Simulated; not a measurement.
# Loss of STM corrugation on Pt(210) when the tip is drawn back

A constant-current image of Pt(210), taken at a sample bias of −1 V, has a known corrugation at one tip height. Whoever wants to scan farther out, where the tip disturbs the surface less, needs to know how much relief will remain. The first attempt below contains an error in the fall of the corrugation; a check exposes it, and the working is then put right.

## Waves above the surface

In the Tersoff–Hamann picture the current is proportional to the density of the sample's states at the tip position, here the occupied states within 1 eV below the Fermi level. The tip's own potential and the bias field across the gap are neglected. With $\mathbf R$ the lateral position,

$$\rho(\mathbf R,z)=\sum_{\mathbf G}\rho_{\mathbf G}(z)\,e^{i\mathbf G\cdot\mathbf R}.$$

In the vacuum a wave with parallel wavevector $\mathbf q$ falls as $\exp(-\sqrt{\kappa^2+q^2}\,z)$, if one $\kappa$ is taken for all states of the window. The component $\rho_{\mathbf G}$ is a sum of products of two such waves whose wavevectors differ by $\mathbf G$. The mean density, $\mathbf G=0$, is taken to fall as $\exp(-2\kappa z)$.

| quantity | symbol | value | unit | origin |
| --- | --- | --- | --- | --- |
| longer side of the surface cell | $a$ | 4.801 | Å | computed [1] |
| sine of the angle between its sides | $\sin\gamma$ | 0.9129 | – | computed [1] |
| decay constant of the planar mean of the density of the window (half the slope of its logarithm) | $\kappa$ | 1.375 | 1/Å | computed [1] |
| lower tip height over the top atom | $z_1$ | 3 | Å | chosen condition |
| greater tip height | $z_2$ | 5 | Å | chosen condition |
| corrugation, highest less lowest point, at the lower height | $\Delta z_1$ | 0.6292 | Å | computed [1] |

[1] Computed: unnamed code, plane-wave DFT, LDA, built-in PAW; Tersoff-Hamann images.

The heights name set points: the tip follows the surface on which the density equals its planar mean at that height.

The side and the angle of the cell were set for the calculation and are not results of it; "computed" in their rows says only that they belong to the cell used there. The shortest reciprocal vector belongs to the spacing $a\sin\gamma$ of the atomic rows that run along the shorter side of the cell:

$$G=\frac{2\pi}{a\sin\gamma}=\frac{2\pi}{4.801\ \text{Å}\times0.9129}=1.434\ \text{Å}^{-1}.$$

## First attempt

The density that the tip senses falls as $\exp(-2\kappa z)$. The corrugation is a feature of that density, so it is given the same fall:

$$\Delta z_2=\Delta z_1e^{-2\kappa(z_2-z_1)}=0.6292\ \text{Å}\times e^{-2\times1.375\times(5.000-3.000)}=0.00257\ \text{Å}.$$

The surface would look flat after a retreat of 2 Å.

## The check

The result does not contain $G$. Two surfaces with the same $\kappa$ and the same initial corrugation would lose their relief equally fast, whatever their lattice period. Yet a very long undulation must survive the retreat almost unchanged, because for $G\to0$ the two waves that make the modulation decay just like those that make the mean.

The fault lies in treating the corrugation as a density. It is a height, fixed by the ratio of the modulated to the mean density. For a single cosine of relative amplitude $A$,

$$\rho\propto e^{-2\kappa z}\,(1+A\cos GX),$$

where $X$ is the position along $\mathbf G$. If $A$ hardly changes between the height of the trough and that of the crest, the corrugation of a surface of constant density is

$$\Delta z=\frac{1}{2\kappa}\ln\frac{1+A}{1-A}\approx\frac{A}{\kappa}\qquad(A\ll1).$$

The common factor $e^{-2\kappa z}$ has dropped out. As long as $A\ll1$, the corrugation falls as $e^{-\beta z}$, with $\beta$ the decay rate of the modulated part less that of the mean.

## The corrected fall

The modulated part decays most slowly when its two waves lie at $\pm\mathbf G/2$, on the zone edge:

$$\beta_{\text{edge}}=2\sqrt{\kappa^2+\frac{G^2}{4}}-2\kappa=2\sqrt{1.375^2+\frac{1.434^2}{4}}-2\times1.375=0.3514\ \text{Å}^{-1}.$$

For states at the zone centre, the wave at $\mathbf q=0$ is paired with the one at $\mathbf G$:

$$\beta_{\text{centre}}=\sqrt{\kappa^2+G^2}-\kappa=\sqrt{1.375^2+1.434^2}-1.375=0.6117\ \text{Å}^{-1}.$$

Both rates vanish for $G\to0$, as the check demands. For a weak modulation the corrugations at the greater height are then

$$\Delta z_2^{\text{edge}}=0.6292\ \text{Å}\times e^{-0.3514\times(5.000-3.000)}=0.312\ \text{Å},$$

$$\Delta z_2^{\text{centre}}=0.6292\ \text{Å}\times e^{-0.6117\times(5.000-3.000)}=0.185\ \text{Å}.$$

The assumption of a weak modulation can be tested at the lower height. If $A$ kept one value from trough to crest, the ratio of the density over a crest to that over a trough would be

$$M_1=e^{2\kappa\Delta z_1}=e^{2\times1.375\times0.6292}=5.64.$$

Because $A$ falls on the way up from trough to crest, this overstates the ratio at the set point. The modulation is still not weak, and the comparison below returns to what follows from that.

## Against the computed image

The reference is the corrugation of the Tersoff–Hamann image at the greater height, from the same plane-wave DFT calculation in the LDA that gave $\kappa$ and $\Delta z_1$. The comparison therefore tests the law of decay, not the agreement with a measured image.

| quantity | estimate | reference | unit | estimate less reference |
| --- | --- | --- | --- | --- |
| corrugation at the greater height, zone-edge limit | 0.312 | 0.241 (a) | Å | +0.0710 (+29 %) |
| corrugation at the greater height, zone-centre limit | 0.185 | 0.241 (a) | Å | −0.0560 (−23 %) |

(a) Full calculation, as in [1].

The computed value lies between the two estimates, but this does not confirm them, and its position does not measure the share of zone-edge states. Two further errors act in opposite directions, and correcting either one alone would leave the computed value outside the pair.

The first is the strong modulation. At the lower height the linear relation gives an $A$ of about 0.9, and the logarithmic one, which holds $A$ fixed from trough to crest, gives $(M_1-1)/(M_1+1)\approx0.7$. Both are too large, because $A$ falls over that distance too. Let the crest stand $u$ above the set point and the trough $w$ below it, with $A$ the amplitude at the set point. For a single cosine whose amplitude falls as $e^{-\beta z}$,

$$A=(e^{2\kappa u}-1)\,e^{\beta u}=(1-e^{-2\kappa w})\,e^{-\beta w},\qquad u+w=\Delta z.$$

Solving this for $A$ at the lower height, letting $A$ fall to the greater height and solving again for $u$ and $w$ lowers both estimates. The zone-edge one then lies slightly below the computed value and the zone-centre one far below it. Other Fourier components act in the same direction if they add relief at the lower height, since they die faster. On an fcc (210) surface the sides of the cell are in the ratio $\sqrt{3/2}$, so the next reciprocal vectors are only about a fifth longer than $G$.

The second is the meaning of $\kappa$. The value used is fitted to the planar mean, to which states with $q\neq0$ contribute, so it exceeds the constant of a wave with $q=0$ by about $\overline{q^2}/2\kappa$. The full calculation gives a work function $\phi$ of about 5.6 eV. For a state in the middle of the window the constant at $q=0$ is $\sqrt{2m(\phi+0.5\ \text{eV})}/\hbar$, which lies roughly $0.1\ \text{Å}^{-1}$ below the value used. Lowering $\kappa$ by that much in the modulated part, with the decay of the mean held fixed, would raise both estimates of the linear relation by about two fifths. Even the lower one would then exceed the computed value.

The two estimates thus show the rough size of the remaining relief and do not bound it. The linear relation leaves between three tenths and a half of the corrugation; the full calculation leaves 0.241 Å of 0.6292 Å, or about 38 %. That this falls inside the linear range owes something to errors that offset each other. With the fall of $A$ between trough and crest included and $\kappa$ unchanged, both estimates leave less than the full calculation does.

The reference has a limit of its own. The calculation warned that its exchange–correlation potential is rough where the density is thin, and the tip stands in such a region. What this does to $\kappa$ and to the two computed corrugations is not assessed here.

## A rule of thumb

For $G$ well below $\kappa$, expanding the square roots gives

$$\beta_{\text{edge}}\approx\frac{G^2}{4\kappa},\qquad \beta_{\text{centre}}\approx\frac{G^2}{2\kappa}.$$

If the modulation is weak and one $\kappa$ serves for all states, the corrugation can be expected to fall at a rate roughly between these two, and doubling the lattice period makes that rate about four times smaller. This dependence on the period follows from the derivation; a single surface cannot test it. On Pt(210) the expansion is already strained: it overstates the edge rate by a few per cent and the centre rate by about a fifth. The modulation at the lower height is also too strong for the rule there. It applies to weak relief dominated by the shortest $G$, and it fails where the tip's own states or forces shape the image.

Measured cost of this study's runs, whether or not they are used above (LDA, Pt, 11 atoms, cutoff 420 eV), all on 4 threads of Intel Xeon Platinum 8488C (Sapphire Rapids), shared host:

| run | k-mesh | wall time |
| --- | --- | --- |
| relaxation of atoms | 8×6×1 | 1.9 min |
| SCF and DOS | 16×14×1 | 3 min |
